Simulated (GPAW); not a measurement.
## Work function of TaGe2As4 monolayer at several levels

How far do functional and basis move the work function of TaGe2As4 monolayer?

Program: GPAW 26.7.0. Level of theory: GPAW, PAW setups; layer in a repeated cell with vacuum, relaxation of atoms and in-plane cell, in the first sound run; inputs show where later runs differ. Results are calculated unless marked as measured.

Most raw output is cut from this account.

### 1. The structure

The cell holds 7 atoms: 4 As, 2 Ge and 1 Ta. Cell: a = 3.730 Å, b = 3.730 Å, c = 23.623 Å, α = 90.0°, β = 90.0°, γ = 120.0°. Vacuum lies along c.

### 2. Relaxing the atoms

The atoms are relaxed first, since the surface dipole, and with it the work function, follows the positions of the outer layers.

Input file run.py:

```python
import json
import numpy as np
from ase import Atoms
from ase.filters import FrechetCellFilter
from ase.optimize import BFGS
from gpaw import GPAW, PW

slab = Atoms(
    ['As', 'Ge', 'As', 'Ta', 'As', 'Ge', 'As'],
    positions=[
        [0.00000, 0.00000, 7.00000],
        [-0.00000, 2.15352, 7.86300],
        [-0.00000, 2.15352, 10.18300],
        [0.00000, 0.00000, 11.81161],
        [-0.00000, 2.15352, 13.44022],
        [-0.00000, 2.15352, 15.76022],
        [0.00000, 0.00000, 16.62321]],
    cell=[[3.73, 0.0, 0.0], [-1.865, 3.23027, 0.0], [0.0, 0.0, 23.6232]],
    pbc=[True, True, True],
    magmoms=[0.0, 0.0, 0.0, 1.0, 0.0, 0.0, 0.0])

slab.calc = GPAW(mode=PW(600), xc='PBE', kpts={'size': (9, 9, 1), 'gamma': True},
                 occupations={'name': 'fermi-dirac', 'width': 0.05}, nbands='200%',
                 convergence={'density': 1e-05}, maxiter=200,
                 symmetry={'tolerance': 1e-3}, txt='slab.txt')
result = {}
# The in-plane cell is free; stress needs a cell that repeats along all three vectors
path = []
opt = BFGS(FrechetCellFilter(slab, mask=[1, 1, 0, 0, 0, 1]), maxstep=0.2)
opt.attach(lambda: path.append((slab.get_potential_energy(), slab.positions.tolist(), slab.get_forces().tolist())))
result['relaxed'] = bool(opt.run(fmax=0.02, steps=45))
result['path'] = path
result['cell'] = slab.cell.tolist()
print('in-plane lattice', slab.cell.cellpar().round(4)[[0, 1, 5]])
energy = slab.get_potential_energy()
fermi = slab.calc.get_fermi_level()
v = slab.calc.get_electrostatic_potential().mean((0, 1)) - fermi
n = slab.calc.get_pseudo_density().mean((0, 1))
L = slab.cell[2, 2]
z = np.arange(len(v)) * L / len(v)
low, high = slab.positions[:, 2].min(), slab.positions[:, 2].max()
below, above = np.interp([low - 4.8, high + 4.8], z, v)
slopes = [np.interp(x, z, np.gradient(v, z)) for x in (low - 4.8, high + 4.8)]
eps = np.array([[slab.calc.get_eigenvalues(k, s) for k in range(len(slab.calc.get_ibz_k_points()))]
                for s in range(slab.calc.get_number_of_spins())]) - fermi
top, bottom = eps[eps < 0].max(), eps[eps > 0].min()
dipole = slab.get_dipole_moment()[2]
print(f'energy {energy:.4f} eV, Fermi level {fermi:.4f} eV, dipole {dipole:.5f} e A')
print(f'potential 4.8 A off the faces, from the Fermi level: lower {below:.4f} eV, upper {above:.4f} eV')
print(f'slope of the potential there: lower {slopes[0]:.5f}, upper {slopes[1]:.5f} eV/A')
print(f'nearest levels on the mesh: {top:.4f} and {bottom:.4f} eV')
print('magnetic moment', round(slab.get_magnetic_moment(), 3))
result.update(energy=energy, fermi=fermi, dipole=dipole, below=below, above=above, slopes=slopes, edges=[top, bottom],
              z=z.tolist(), v=v.tolist(), n=n.tolist(), positions=slab.positions.tolist(),
              forces=slab.get_forces(apply_constraint=False).tolist(), moments=slab.get_magnetic_moments().tolist())
json.dump(result, open('result.json', 'w'))
```

Run with:

```console
$ OMP_NUM_THREADS=1 OPENBLAS_NUM_THREADS=1 python run.py
```

Run time: 62 min. Hardware: 1 thread of Arm Neoverse V1, shared host; peak memory 0.79 GiB.

This step gave:

| Item | Value |
| --- | --- |
| dipole along the normal | 0.001738 e·Å |
| levels nearest the Fermi level on the mesh | -0.04849, 0.03226 eV from the Fermi level |
| sum of the site moments | 0 μB |

The electrostatic potential energy of an electron (without an applied field's), less the Fermi level, planar mean by z:

```csv
z (Å),"electrostatic potential energy of an electron (without an applied field's), less the Fermi level, planar mean (eV)"
0.0,4.92
0.5,4.92
1.0,4.92
1.5,4.92
2.0,4.92
2.5,4.92
3.0,4.92
3.5,4.92
4.0,4.90
4.5,4.83
5.0,4.57
5.5,3.48
6.0,-0.674
6.5,-10.8
7.0,-10.9
7.5,-10.1
8.0,-11.0
8.5,-1.49
9.0,2.31
9.5,0.833
10.0,-7.29
10.5,-10.8
11.0,-5.82
11.5,-12.4
12.0,-14.5
12.5,-6.42
13.0,-9.08
13.5,-9.73
14.0,-0.456
14.5,2.43
15.0,-0.0108
15.5,-8.68
16.0,-11.5
16.5,-9.55
17.0,-12.6
17.5,-2.68
18.0,2.89
18.5,4.42
19.0,4.80
19.5,4.89
20.0,4.91
20.5,4.92
21.0,4.92
21.5,4.92
22.0,4.92
22.5,4.92
23.0,4.92
23.5,4.92
```

The pseudo valence density, planar mean oscillates, so the rows of the table below give means over windows of 0.5 Å about each position, cut where the curve ends. Its maxima inside the range that stand out by 2 % of the span (Å: e/Å³): 6.30: 0.242, 7.35: 0.401, 8.22: 0.209, 9.97: 0.232, 11.90: 0.946, 13.65: 0.232, 15.40: 0.209, 16.27: 0.401, 17.32: 0.242. Its minima: 6.65: 0.167, 7.87: 0.0591, 9.10: 0.108, 10.32: 0.169, 13.30: 0.169, 14.52: 0.108, 15.75: 0.0591, 16.97: 0.167.

Table of pseudo valence density, planar mean by z; means over each step:

```csv
z (Å),"pseudo valence density, planar mean (e/Å³)"
3.0,6.4e-5
3.5,2.6e-4
4.0,0.00105
4.5,0.00423
5.0,0.0169
5.5,0.0657
6.0,0.184
6.5,0.204
7.0,0.311
7.5,0.296
8.0,0.128
8.5,0.175
9.0,0.113
9.5,0.164
10.0,0.211
10.5,0.248
11.0,0.396
11.5,0.710
12.0,0.819
12.5,0.433
13.0,0.288
13.5,0.202
14.0,0.186
14.5,0.116
15.0,0.153
15.5,0.153
16.0,0.225
16.5,0.352
17.0,0.204
17.5,0.206
18.0,0.0894
18.5,0.0245
19.0,0.00602
19.5,0.00144
20.0,3.6e-4
20.5,9.0e-5
```

The relaxation lowered the energy of the cell by 1.32 eV (energies extrapolated to zero smearing; the optimiser's log prints free energies). The largest force left on a free atom is 0.0079 eV/Å.

### 3. Plane waves, PBE

With the geometry fixed, the planar mean of the potential gives the vacuum level on each side.

This step: GPAW, PAW setups; slab in vacuum (GPAW 26.7.0).

The cell differs from the one that the last finished run ended in (c 23.623 → 24.245 Å).

Input file run.py:

```python
import json
import numpy as np
from ase import Atoms
from gpaw import GPAW, PW

slab = Atoms(
    ['As', 'Ge', 'As', 'Ta', 'As', 'Ge', 'As'],
    positions=[
        [0.00000, -0.00000, 7.00000],
        [0.00000, 2.17246, 8.15375],
        [0.00000, 2.17246, 10.63108],
        [-0.00000, -0.00000, 12.12268],
        [0.00000, 2.17246, 13.61429],
        [0.00000, 2.17246, 16.09162],
        [0.00000, 0.00000, 17.24536]],
    cell=[[3.76281, 0.0, 0.0], [-1.8814, 3.25868, 0.0], [0.0, 0.0, 24.2454]],
    pbc=[True, True, False],
    magmoms=[0.0, 0.0, 0.0, 1.0, 0.0, 0.0, 0.0])

slab.calc = GPAW(mode=PW(400), xc='PBE', kpts={'size': (9, 9, 1), 'gamma': True},
                 occupations={'name': 'fermi-dirac', 'width': 0.05}, nbands='200%',
                 convergence={'density': 1e-05}, maxiter=200,
                 poissonsolver={'dipolelayer': 'xy'},
                 symmetry={'tolerance': 1e-3}, txt='slab.txt')
result = {}
energy = slab.get_potential_energy()
fermi = slab.calc.get_fermi_level()
v = slab.calc.get_electrostatic_potential().mean((0, 1)) - fermi
n = slab.calc.get_pseudo_density().mean((0, 1))
L = slab.cell[2, 2]
z = np.arange(len(v)) * L / len(v)
low, high = slab.positions[:, 2].min(), slab.positions[:, 2].max()
below, above = np.interp([low - 4.8, high + 4.8], z, v)
slopes = [np.interp(x, z, np.gradient(v, z)) for x in (low - 4.8, high + 4.8)]
eps = np.array([[slab.calc.get_eigenvalues(k, s) for k in range(len(slab.calc.get_ibz_k_points()))]
                for s in range(slab.calc.get_number_of_spins())]) - fermi
top, bottom = eps[eps < 0].max(), eps[eps > 0].min()
dipole = slab.get_dipole_moment()[2]
print(f'energy {energy:.4f} eV, Fermi level {fermi:.4f} eV, dipole {dipole:.5f} e A')
print(f'potential 4.8 A off the faces, from the Fermi level: lower {below:.4f} eV, upper {above:.4f} eV')
print(f'slope of the potential there: lower {slopes[0]:.5f}, upper {slopes[1]:.5f} eV/A')
print(f'nearest levels on the mesh: {top:.4f} and {bottom:.4f} eV')
print('magnetic moment', round(slab.get_magnetic_moment(), 3))
result.update(energy=energy, fermi=fermi, dipole=dipole, below=below, above=above, slopes=slopes, edges=[top, bottom],
              z=z.tolist(), v=v.tolist(), n=n.tolist(), positions=slab.positions.tolist(),
              forces=slab.get_forces(apply_constraint=False).tolist(), moments=slab.get_magnetic_moments().tolist())
json.dump(result, open('result.json', 'w'))
```

It took 3.2 min on 1 thread; peak memory 0.33 GiB.

This step gave:

```yaml
dipole_along_the_normal: 5.88e-4 e·Å
levels_nearest_the_fermi_level_on_the_mesh: -0.04842, 0.03216 eV from the Fermi level
upper_work_function: 4.926 eV
lower_work_function: 4.914 eV
```

The electrostatic potential energy of an electron (without an applied field's), less the Fermi level, planar mean oscillates, so the rows of the table below give means over windows of 1.84 Å about each position, cut where the curve ends. Its maxima inside the range that stand out by 2 % of the span (Å: eV): 7.6: -8.73, 9.4: 2.44, 11.3: -5.80, 13.0: -5.79, 14.8: 2.45, 16.7: -8.73. Its minima: 7.0: -13.2, 8.1: -12.8, 10.6: -11.8, 12.1: -15.9, 13.6: -11.8, 16.1: -12.8, 17.2: -13.2.

Table of electrostatic potential energy of an electron (without an applied field's), less the Fermi level, planar mean by z; means over each step:

z (Å), electrostatic potential energy of an electron (without an applied field's), less the Fermi level, planar mean (eV) and a bar from the least value:
```
     0.92        4.9 ##############################
     2.76        4.9 ##############################
     4.60        4.8 ##############################
     6.44       -4.0 ############
     8.28       -7.0 ######
    10.12       -4.1 ############
    11.96      -10.3 
    13.80       -5.6 #########
    15.64       -5.0 ##########
    17.48       -6.3 ########
    19.32        4.6 #############################
    21.16        4.9 ##############################
    23.00        4.9 ##############################
```

The pseudo valence density, planar mean oscillates, so the rows of the table below give means over windows of 1 Å about each position, cut where the curve ends. Its maxima inside the range that stand out by 2 % of the span (Å: e/Å³): 6.5: 0.237, 7.6: 0.408, 8.7: 0.212, 10.2: 0.236, 12.1: 0.972, 14.1: 0.236, 15.6: 0.212, 16.7: 0.408, 17.8: 0.237. Its minima: 6.9: 0.168, 8.2: 0.0640, 9.3: 0.107, 10.6: 0.167, 13.6: 0.167, 14.9: 0.107, 16.0: 0.0639, 17.3: 0.168.

Table of pseudo valence density, planar mean by z; means over each step:

```csv
z (Å),"pseudo valence density, planar mean (e/Å³)"
3,3.4e-5
4,5.6e-4
5,0.00944
6,0.112
7,0.249
8,0.224
9,0.147
10,0.182
11,0.306
12,0.749
13,0.391
14,0.200
15,0.132
16,0.178
17,0.287
18,0.157
19,0.0186
20,0.00109
21,6.8e-5
```

The potential is flat to 3.5e-4 eV/Å where it is read, so the vacuum is wide enough.

### 4. OptPBE vdW: xc = "optPBE-vdW"

The same geometry under optPBE-vdW, to see how far the functional moves the levels against the vacuum (the van der Waals functionals take revPBE setups).

run.py, as its differences from that of step 3:

```diff
@@ -19,3 +19,3 @@
 
-slab.calc = GPAW(mode=PW(400), xc='PBE', kpts={'size': (9, 9, 1), 'gamma': True},
+slab.calc = GPAW(mode=PW(400), xc='optPBE-vdW', kpts={'size': (9, 9, 1), 'gamma': True},
                  occupations={'name': 'fermi-dirac', 'width': 0.05}, nbands='200%',
```

Run time: 3.3 min. Hardware: 1 thread; peak memory 0.53 GiB.

This step gave:

```
dipole along the normal                    : 5.85e-4 e·Å
levels nearest the Fermi level on the mesh : -0.04479, 0.02585 eV from the Fermi level
upper work function                        : 5.116 eV
lower work function                        : 5.104 eV
```

The electrostatic potential energy of an electron (without an applied field's), less the Fermi level, planar mean by z:

z (Å), electrostatic potential energy of an electron (without an applied field's), less the Fermi level, planar mean (eV) and a bar from the least value:
```
      0.0        5.1 ##############################
      0.5        5.1 ##############################
      1.0        5.1 ##############################
      1.5        5.1 ##############################
      2.0        5.1 ##############################
      2.5        5.1 ##############################
      3.0        5.1 ##############################
      3.5        5.1 ##############################
      4.0        5.1 ##############################
      4.5        5.1 ##############################
      5.0        4.9 ##############################
      5.5        4.4 #############################
      6.0        2.5 ##########################
      6.5       -3.9 #################
      7.0      -13.0 ###
      7.5       -9.1 #########
      8.0      -12.2 #####
      8.5       -7.3 ############
      9.0        0.6 #######################
      9.5        2.3 ##########################
     10.0       -1.4 ####################
     10.5      -10.8 #######
     11.0       -8.1 ###########
     11.5       -7.2 ############
     12.0      -15.3 
     12.5      -11.2 ######
     13.0       -5.9 ##############
     13.5      -11.4 ######
     14.0       -5.9 ##############
     14.5        1.4 ########################
     15.0        2.1 ##########################
     15.5       -2.5 ###################
     16.0      -11.9 #####
     16.5       -9.5 #########
     17.0      -11.7 #####
     17.5       -9.4 #########
     18.0        0.3 #######################
     18.5        3.8 ############################
     19.0        4.8 ##############################
     19.5        5.0 ##############################
     20.0        5.1 ##############################
     20.5        5.1 ##############################
     21.0        5.1 ##############################
     21.5        5.1 ##############################
     22.0        5.1 ##############################
     22.5        5.1 ##############################
     23.0        5.1 ##############################
     23.5        5.1 ##############################
     24.0        5.1 ##############################
```

The pseudo valence density, planar mean oscillates, so the rows of the table below give means over windows of 1 Å about each position, cut where the curve ends. Its maxima inside the range that stand out by 2 % of the span (Å: e/Å³): 6.5: 0.236, 7.6: 0.408, 8.7: 0.212, 10.2: 0.237, 12.1: 0.972, 14.1: 0.237, 15.6: 0.212, 16.7: 0.408, 17.8: 0.236. Its minima: 6.9: 0.167, 8.2: 0.0646, 9.3: 0.106, 10.6: 0.167, 13.6: 0.167, 14.9: 0.106, 16.0: 0.0646, 17.3: 0.167.

The pseudo valence density, planar mean by z; means over each step:

z (Å), pseudo valence density, planar mean (e/Å³) and a bar:
```
        3      0.000 
        4      0.001 
        5      0.010 
        6      0.112 ####
        7      0.249 ##########
        8      0.224 #########
        9      0.147 ######
       10      0.183 #######
       11      0.306 ############
       12      0.749 ##############################
       13      0.391 ################
       14      0.200 ########
       15      0.131 #####
       16      0.179 #######
       17      0.286 ###########
       18      0.157 ######
       19      0.019 #
       20      0.001 
       21      0.000
```

Force by atom:

```csv
atom,x (eV/Å),y (eV/Å),z (eV/Å),size
As1,0.000,0.000,-0.184,0.184
Ge2,0.000,0.000,0.058,0.058
As3,0.000,0.000,-0.136,0.136
Ta4,0.000,0.000,0.000,0.000
As5,0.000,0.000,0.136,0.136
Ge6,0.000,0.000,-0.058,0.058
As7,0.000,0.000,0.184,0.184
```

The upper face's work function is 5.116 eV, against 4.926 eV in the first plane-wave PBE run at this geometry.

### 5. Self-consistent run: xc = "revPBE"

The same geometry under revPBE, to see how far the functional moves the levels against the vacuum.

run.py, as its differences from that of step 4:

```diff
@@ -19,3 +19,3 @@
 
-slab.calc = GPAW(mode=PW(400), xc='optPBE-vdW', kpts={'size': (9, 9, 1), 'gamma': True},
+slab.calc = GPAW(mode=PW(400), xc='revPBE', kpts={'size': (9, 9, 1), 'gamma': True},
                  occupations={'name': 'fermi-dirac', 'width': 0.05}, nbands='200%',
```

The job ended after 3.4 min (1 thread; peak memory 0.33 GiB).

Numbers from this step:

* levels nearest the Fermi level on the mesh: -0.04910, 0.03357 eV from the Fermi level
* upper work function: 4.825 eV
* lower work function: 4.813 eV

Table of electrostatic potential energy of an electron (without an applied field's), less the Fermi level, planar mean by z:

z (Å), electrostatic potential energy of an electron (without an applied field's), less the Fermi level, planar mean (eV) and a bar from the least value:
```
      0.0        4.8 ##############################
      0.5        4.8 ##############################
      1.0        4.8 ##############################
      1.5        4.8 ##############################
      2.0        4.8 ##############################
      2.5        4.8 ##############################
      3.0        4.8 ##############################
      3.5        4.8 ##############################
      4.0        4.8 ##############################
      4.5        4.8 ##############################
      5.0        4.7 ##############################
      5.5        4.2 #############################
      6.0        2.4 ##########################
      6.5       -4.1 #################
      7.0      -13.1 ###
      7.5       -9.2 #########
      8.0      -12.3 #####
      8.5       -7.4 ############
      9.0        0.5 ########################
      9.5        2.3 ##########################
     10.0       -1.5 #####################
     10.5      -10.9 #######
     11.0       -8.2 ###########
     11.5       -7.2 ############
     12.0      -15.3 
     12.5      -11.3 ######
     13.0       -5.9 ##############
     13.5      -11.5 ######
     14.0       -6.0 ##############
     14.5        1.3 #########################
     15.0        2.0 ##########################
     15.5       -2.6 ###################
     16.0      -12.0 #####
     16.5       -9.6 #########
     17.0      -11.8 #####
     17.5       -9.5 #########
     18.0        0.1 #######################
     18.5        3.6 ############################
     19.0        4.5 ##############################
     19.5        4.8 ##############################
     20.0        4.8 ##############################
     20.5        4.8 ##############################
     21.0        4.8 ##############################
     21.5        4.8 ##############################
     22.0        4.8 ##############################
     22.5        4.8 ##############################
     23.0        4.8 ##############################
     23.5        4.8 ##############################
     24.0        4.8 ##############################
```

The upper face's work function is 4.825 eV, against 4.926 eV in the first plane-wave PBE run at this geometry.

(Continued in part 2 of 2.)

[Logs are printed without paths, hosts, clocks, repeated set-up lines and the standing remarks that a program may print on its own settings, such as how far it seeks lower states.]

[Hosts, paths, dates, database ids (printed as entryN), source tags and the programs' standing remarks are cut or masked in the printed files.]
